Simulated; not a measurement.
**1T-NiS2 monolayer in a perpendicular field**

Aim: how the 1T-NiS2 monolayer screens a field along its normal, and what the field does to its bands. A positive field points along +c.

Method: plane-wave DFT, PBE-D3(BJ), built-in PAW (set soft_1); PAW set soft_1.

This is a report of a sequence of runs, with most program output left out.

## (1) Starting point

The cell holds 3 atoms: 2 S and 1 Ni. Its edges and angles: a = 3.350 Å, b = 3.350 Å, c = 35.037 Å, α = 90.0°, β = 90.0°, γ = 120.0°. Vacuum lies along c.

## (2) Relaxing the slab

The starting cell is a guess, so the in-plane lattice and the atoms are relaxed first, with the slab cut off from its images along the normal.

input.yaml

```yaml
crystal:
  lattice:
    - [3.35, 0.0, 0.0]
    - [-1.675, 2.9011851027, 0.0]
    - [0.0, 0.0, 35.0374127393]
  atoms:
    - { symbol: S, position: [0.6666666667, 0.3333333333, 0.4709251828] }
    - { symbol: Ni, position: [0.0, 0.0, 0.5] }
    - { symbol: S, position: [0.3333333333, 0.6666666667, 0.5290748172] }
  periodic: [true, true, false]
kpoints:
  mp_grid: { grid: [12, 12, 1] }
hamiltonian:
  xc: pbe
  dispersion: d3bj
  pseudopotentials: { kind: paw, paw: { folder: soft_1 } }
scf:
  occupations: { method: fermi_dirac, width: 0.05 }
  convergence: { dr2_threshold: 1.0e-09 }
relax:
  f_tol: 0.004
  max_steps: 90
  cell: {}
output:
  write_potential: true
  write_density: true
  volumetric_format: npy
```

Started as:

```bash
> dft run input.yaml --threads 2 --pin off --max-ram 3072MiB --backend cpu --events-out ev --progress --plain --runs-dir out
```

It took 51 s on 2 threads of Arm Neoverse N1, shared host; peak memory 0.56 GiB.

This run has no spin polarisation, although Ni can carry a moment.

Step by step:

| step | energy less that of the first step (eV) | largest force component (eV/Å) | volume (Å³) |
| --- | --- | --- | --- |
| 1 | 0.0000 | 1.9460 | 340.53 |
| 2 | -0.2599 | 0.4970 | 332.23 |
| 3 | -0.2788 | 0.0602 | 331.88 |
| 4 | -0.2795 | 0.0040 | 333.18 |
| 5 | -0.2796 | 0.0005 | 333.67 |
| 6* | -0.2793 | 0.0004 | 333.67 |

Relaxation steps marked * repeat the geometry before them on a plane-wave basis chosen anew for their cell, so energy and pressure can jump there.

Forces are held to the 12 operations that the run works with; a distortion that breaks them can't arise in this run.

| cell as run | before | after | change |
| --- | --- | --- | --- |
| a (Å) | 3.350 | 3.316 | -1.0 % |
| b (Å) | 3.350 | 3.316 | -1.0 % |

The atoms that moved most (Å, along periodic axes as changes of fractional coordinates times the final cell, across vacuum about the mean position):

| atom | dx | dy | dz | length |
| --- | --- | --- | --- | --- |
| S3 | 0.000 | 0.000 | 0.161 | 0.161 |
| S1 | 0.000 | 0.000 | -0.161 | 0.161 |

Final coordinates:

```xyz
3
Lattice="3.3161 0.0000 0.0000 -1.6580 2.8718 0.0000 0.0000 0.0000 35.0374" Properties=species:S:1:pos:R:3
S     1.6580    0.9573   16.3392
Ni    0.0000    0.0000   17.5187
S     0.0000    1.9145   18.6982
```

This step gave:

- energy at zero smearing: -7645.2679 eV

The lattice constant a goes from 3.350 to 3.316 Å.

## (3) Atoms held, field 0

A sawtooth potential applies the field, turning back in the middle of the vacuum. With the dipole correction the typed value is the field outside the slab. The induced dipole is small, so the SCF threshold is tight.

The cell differs from the one that the last finished run ended in (c 35.037 → 20.359 Å).

input.yaml

```yaml
crystal:
  lattice:
    - [3.3160955008, 0.0, 0.0]
    - [-1.6580477504, 2.8718229451, 0.0]
    - [0.0, 0.0, 20.3590777741]
  atoms:
    - { symbol: S, position: [0.6666666667, 0.3333333333, 0.4420632457] }
    - { symbol: Ni, position: [0.0, 0.0, 0.5] }
    - { symbol: S, position: [0.3333333333, 0.6666666667, 0.5579367543] }
kpoints:
  mp_grid: { grid: [18, 18, 1] }
  band_path:
    path: [[0, 0, 0], [0.5, 0, 0], [0.33333333, 0.33333333, 0], [0, 0, 0]]
    npoints: 16
hamiltonian:
  xc: pbe
  dispersion: d3bj
  pseudopotentials: { kind: paw, paw: { folder: soft_1 } }
scf:
  occupations: { method: fermi_dirac, width: 0.02585 }
  convergence: { dr2_threshold: 1.0e-10 }
efield:
  axis: 3
  dipole_correction: true
  ramp_position: 0.97
  ramp_width: 0.06
  amplitude: 0
output:
  dos: { projected: true, e_range: [-6, 5] }
  write_potential: true
  write_density: true
  volumetric_format: npy
  elf: true
```

Wall time 26 s (2 threads); peak memory 0.47 GiB.

This step gave:

* dipole along the normal: 7.14e-7 e·Å
* gap along the path: 0.5255 eV
* smallest direct gap along the path: 0.9997 eV
* ionisation energy, upper face: 5.730 eV
* electron affinity, upper face: 5.204 eV
* gap, the smaller of path and mesh: 0.5255 eV

Running mean over a fixed 2.7 Å (it still follows the layers) of the planar mean; the ramp of the sawtooth is left out. Electron's electrostatic potential energy less the Fermi level against z:

| z (Å) | electron's electrostatic potential energy less the Fermi level (eV) |
| --- | --- |
| 3.0 | 5.48 |
| 3.5 | 5.48 |
| 4.0 | 5.48 |
| 4.5 | 5.48 |
| 5.0 | 5.48 |
| 5.5 | 5.47 |
| 6.0 | 5.44 |
| 6.5 | 5.32 |
| 7.0 | 4.72 |
| 7.5 | 2.83 |
| 8.0 | 0.274 |
| 8.5 | -2.25 |
| 9.0 | -4.18 |
| 9.5 | -6.19 |
| 10.0 | -7.43 |
| 10.5 | -7.26 |
| 11.0 | -5.61 |
| 11.5 | -3.66 |
| 12.0 | -1.60 |
| 12.5 | 1.02 |
| 13.0 | 3.49 |
| 13.5 | 4.99 |
| 14.0 | 5.38 |
| 14.5 | 5.46 |
| 15.0 | 5.48 |
| 15.5 | 5.48 |
| 16.0 | 5.48 |
| 16.5 | 5.48 |
| 17.0 | 5.48 |
| 17.5 | 5.48 |

The density of states has structure finer than the step of the table below, so its rows give means over 0.2 eV, whole bins alone (the curve runs from -6 to 2.27 eV). Peaks (eV: height): -5.42: 7.03, -5.09: 7.24, -3.93: 10.6, -2.44: 8.45, -2.36: 11.4, -2.00: 6.92, 1.03: 9.44.

Table of density of states by energy, zero at the Fermi level of the run, which the smearing sets inside the gap; means over each step:

energy (eV), density of states (states/eV a cell) and a bar:
```
     -5.8        1.3 #####
     -5.6        1.1 ####
     -5.4        3.6 #############
     -5.2        4.7 #################
     -5.0        3.8 ##############
     -4.8        2.7 ##########
     -4.6        2.7 ##########
     -4.4        4.8 ##################
     -4.2        2.4 #########
     -4.0        5.1 ###################
     -3.8        2.5 #########
     -3.6        2.8 ##########
     -3.4        2.5 #########
     -3.2        2.6 ##########
     -3.0        3.1 ###########
     -2.8        1.8 #######
     -2.6        1.8 #######
     -2.4        8.1 ##############################
     -2.2        3.4 ############
     -2.0        4.9 ##################
     -1.8        3.7 ##############
     -1.6        3.6 #############
     -1.4        2.8 ##########
     -1.2        2.4 #########
     -1.0        2.8 ##########
     -0.8        2.1 ########
     -0.6        1.6 ######
     -0.4        0.7 ###
     -0.2        0.1 
      0.0        0.0 
      0.2        0.1 
      0.4        3.3 ############
      0.6        3.4 ############
      0.8        2.5 #########
      1.0        5.2 ###################
      1.2        2.5 #########
      1.4        2.7 ##########
      1.6        0.5 ##
      1.8        0.0
```

Projected DOS per atom over height of the atomic layer and energy from the Fermi level. Layers: S Ni S from below.

Ten even steps from '0' (0.00 states/eV) to '9' (4.67 states/eV), each cell a mean:
```
000
000
111
222
222
000
000
101
111
121
141
151
191
020
131
131
232
141
121
323
111
101
```
Columns: height of the atomic layer (Å) from 9 to 11.4; rows upwards: energy from the Fermi level (eV) from -5.96 to 2.23.

Electronic bands along the path, in eV, zero at the Fermi level of the run, which the smearing sets inside the gap:

| point | band 12 | band 13 | band 14 | band 15 | band 16 | band 17 | band 18 | band 19 |
| --- | --- | --- | --- | --- | --- | --- | --- | --- |
| Γ | -1.67 | -1.11 | -0.25 | -0.25 | 1.63 | 1.63 | 4.89 | 5.07 |
| halfway | -2.30 | -1.46 | -1.04 | -0.86 | 0.33 | 1.41 | 5.72 | 6.03 |
| M | -2.44 | -2.43 | -2.18 | -2.12 | 1.05 | 1.41 | 5.04 | 6.67 |
| halfway | -2.73 | -2.45 | -1.91 | -1.70 | 0.67 | 0.96 | 6.10 | 7.81 |
| K | -3.30 | -2.55 | -1.73 | -1.73 | 0.56 | 0.56 | 6.67 | 8.37 |
| halfway | -2.33 | -1.60 | -1.54 | -0.70 | 0.58 | 0.84 | 6.18 | 6.29 |
| Γ | -1.67 | -1.11 | -0.25 | -0.25 | 1.63 | 1.63 | 4.89 | 5.07 |

Electrostatic potential energy in the ca plane at fractional y = 0.000, with atoms of Ni within 0.2 Å of it. With pseudopotentials it is smooth inside the atoms' cores, unlike the true potential.

Ten even steps from '0' (-17 eV) to '9' (4 eV), each cell a mean:
```
99999999999999999999840460279999999999999999
99999999999999999998862000578999999999999999
99999999999999999998766445667899999999999999
99999999999999999987556777556899999999999999
99999999999999999986446777546899999999999999
99999999999999999987666666667899999999999999
99999999999999999998764113678999999999999999
99999999999999999999850010378999999999999999
99999999999999999999840791179999999999999999
```
Columns run along c (16.0 Å, from fractional 0.08 to 0.86 of the cell; values clipped at the 3rd and 97th percentile), rows up along a (3.3 Å). Atoms in or near the plane, at fractional coordinates: Ni at (0.50, 0.00).

ELF in the ca plane at fractional y = 0.000, with atoms of Ni within 0.2 Å of it. It is the smooth field of the valence electrons, not physical close to the nuclei.

Values, 5 rows by 16 columns, each cell a mean:
```
0.00 0.00 0.00 0.00 0.00 0.01 0.06 0.20 0.43 0.27 0.15 0.02 0.00 0.00 0.00 0.00
0.00 0.00 0.00 0.00 0.00 0.05 0.35 0.61 0.28 0.45 0.56 0.19 0.01 0.00 0.00 0.00
0.00 0.00 0.00 0.00 0.00 0.09 0.54 0.73 0.36 0.57 0.72 0.32 0.03 0.00 0.00 0.00
0.00 0.00 0.00 0.00 0.00 0.03 0.24 0.48 0.24 0.36 0.43 0.11 0.01 0.00 0.00 0.00
0.00 0.00 0.00 0.00 0.00 0.00 0.03 0.15 0.58 0.32 0.10 0.01 0.00 0.00 0.00 0.00
```
Columns run along c (16.0 Å, from fractional 0.08 to 0.86 of the cell), rows up along a (3.3 Å). Atoms in or near the plane, at fractional coordinates: Ni at (0.50, 0.00).

Valence density in the ca plane at fractional y = 0.000, with atoms of Ni within 0.2 Å of it. It is the smooth field of the valence electrons, not physical close to the nuclei.

Ten steps, logarithmic in the rise over the least value, from '0' (0 e/Å³) to '9' (45 e/Å³), each cell a mean:
```
00000000000000000000014885200000000000000000
00000000000000000000012442100000000000000000
00000000000000000000111111110000000000000000
00000000000000000001111101111000000000000000
00000000000000000001111001111000000000000000
00000000000000000000111111111000000000000000
00000000000000000000011221110000000000000000
00000000000000000000013664100000000000000000
00000000000000000000015996200000000000000000
```
Columns run along c (16.0 Å, from fractional 0.08 to 0.86 of the cell), rows up along a (3.3 Å). Atoms in or near the plane, at fractional coordinates: Ni at (0.50, 0.00).

The gap is 0.53 eV, with the valence edge 5.73 eV and the conduction edge 5.20 eV under the upper vacuum level.

## (4) Atoms held, field 0.1 V/Å

input.yaml: that of step 3 with these lines changed.

```diff
@@ -24,7 +24,6 @@
   dipole_correction: true
-  ramp_position: 0.97
-  ramp_width: 0.06
-  amplitude: 0
+  ramp_position: 0.9386
+  ramp_width: 0.1228
+  amplitude: 0.1
 output:
-  dos: { projected: true, e_range: [-6, 5] }
   write_potential: true
@@ -32,2 +31 @@
   volumetric_format: npy
-  elf: true
```

Elapsed: 24 s, on 2 threads; peak memory 0.44 GiB; 47 s of CPU time.

The dipole is 0.0237 e·Å, and the gap 0.526 eV.

## (5) Atoms held, field -0.1 V/Å

input.yaml: that of step 4 with these lines changed.

```diff
@@ -26,3 +26,3 @@
   ramp_width: 0.1228
-  amplitude: 0.1
+  amplitude: -0.1
 output:
```

Wall time 24 s (2 threads); peak memory 0.43 GiB; 48 s of CPU time.

The dipole is -0.0237 e·Å, and the gap 0.526 eV.

## (6) Response, atoms held

This step: plane-wave DFT, PBE-D3(BJ), built-in PAW (set soft_1); response to a field along the normal, atoms held; PAW set soft_1.

The dipoles give the slope, and the difference of two potentials shows where the field is screened.

This step gave:

* equivalent conductor thickness p/(ε₀AE): 4.496 Å
* distance between the outer atoms: 2.359 Å

The dipole of the cell by applied field:

| applied field (V/Å) | dipole of the cell (e·Å) |
| --- | --- |
| -0.1000 | -0.0237 |
| 0.0000 | 7.1e-7 |
| 0.1000 | 0.0237 |

Local field over the applied field, running mean. From the potentials at -0.1 and 0.1 V/Å; running mean over 2.5 Å. The local field over applied field by z:

| z (Å) | local field over applied field |
| --- | --- |
| 4.10 | 0.999 |
| 4.38 | 0.999 |
| 4.81 | 0.997 |
| 5.09 | 0.995 |
| 5.37 | 0.991 |
| 5.80 | 0.978 |
| 6.08 | 0.962 |
| 6.36 | 0.936 |
| 6.79 | 0.866 |
| 7.07 | 0.795 |
| 7.35 | 0.708 |
| 7.78 | 0.563 |
| 8.06 | 0.461 |
| 8.34 | 0.360 |
| 8.77 | 0.220 |
| 9.05 | 0.144 |
| 9.33 | 0.0856 |
| 9.76 | 0.0349 |
| 10.04 | 0.0222 |
| 10.32 | 0.0222 |
| 10.60 | 0.0349 |
| 11.03 | 0.0856 |
| 11.31 | 0.144 |
| 11.59 | 0.220 |
| 12.02 | 0.360 |
| 12.30 | 0.461 |
| 12.58 | 0.563 |
| 13.01 | 0.708 |
| 13.29 | 0.795 |
| 13.57 | 0.866 |
| 14.00 | 0.936 |
| 14.28 | 0.962 |
| 14.56 | 0.978 |
| 14.99 | 0.991 |
| 15.27 | 0.995 |
| 15.55 | 0.997 |
| 15.98 | 0.999 |
| 16.26 | 0.999 |

Electrons, planar mean, per unit field. Table of induced electron density by z:

| z (Å) | induced electron density (e/Å³ per V/Å) |
| --- | --- |
| 4.10 | 2.4e-6 |
| 4.52 | 6.2e-6 |
| 4.95 | 1.6e-5 |
| 5.37 | 4.1e-5 |
| 5.80 | 1.0e-4 |
| 6.22 | 2.4e-4 |
| 6.64 | 5.4e-4 |
| 7.07 | 0.00117 |
| 7.49 | 0.00230 |
| 7.92 | 0.00348 |
| 8.34 | 0.00291 |
| 8.77 | 0.00112 |
| 9.19 | 9.8e-4 |
| 9.61 | 1.2e-4 |
| 10.04 | -3.5e-5 |
| 10.32 | 3.5e-5 |
| 10.75 | -1.2e-4 |
| 11.17 | -9.8e-4 |
| 11.59 | -0.00112 |
| 12.02 | -0.00291 |
| 12.44 | -0.00348 |
| 12.87 | -0.00230 |
| 13.29 | -0.00117 |
| 13.71 | -5.4e-4 |
| 14.14 | -2.4e-4 |
| 14.56 | -1.0e-4 |
| 14.99 | -4.1e-5 |
| 15.41 | -1.6e-5 |
| 15.83 | -6.2e-6 |
| 16.26 | -2.4e-6 |

The smaller of the gaps on the path and on the k-mesh, counted as 0 under 0.03 eV. The gap stays at 0.525 eV for applied field from -0.1 to 0.1 V/Å.

By hand: between -0.1 and 0.1 V/Å the dipole changes by 0.04732 e·Å, a slope of 0.2366 e·Å²/V. A perfect conductor of thickness t has p = ε₀AEt, so t = 180.95 × 0.2366 / 9.523 = 4.50 Å (e/ε₀ = 180.95 V·Å, A in Å²).

The induced dipole is that of a conductor 4.50 Å thick.

## (7) Outcome

| Item | Value |
| --- | --- |
| gap without field | 0.526 eV |
| ionisation energy, upper face | 5.73 eV |
| electron affinity, upper face | 5.20 eV |
| equivalent conductor thickness, atoms held | 4.50 Å |

What this shows: The induced dipole equals that of a perfect conductor 4.50 Å thick, while the outer atoms lie 2.36 Å apart; an out-of-plane ε follows only once a thickness t is chosen, by 1 − 1/ε = 4.50 Å / t. The gap stays within 0.01 eV of 0.53 eV over the fields run, up to 0.1 V/Å in size. Semilocal functionals give gaps that are too small, and excitons are not included. The main runs have no spin polarisation; a magnetic state could lie lower and would change these results.

[Logs are printed without paths, hosts, clocks, repeated set-up lines and the standing remarks that a program may print on its own settings, such as how far it seeks lower states.]

[Hosts, paths, dates, database ids (printed as entryN), source tags and the programs' standing remarks are cut or masked in the printed files.]

[Maps of the electrostatic potential energy from the program leave out the sawtooth potential of an applied field or a dipole correction, so their vacuum need not be flat; planar profiles and work functions include it.]

[The density of states shown here was stored with 400 of the rows of the run's finer table, so its peaks can read low, often by over a quarter, or be missed, and its means over a window can be off by a tenth or more.]
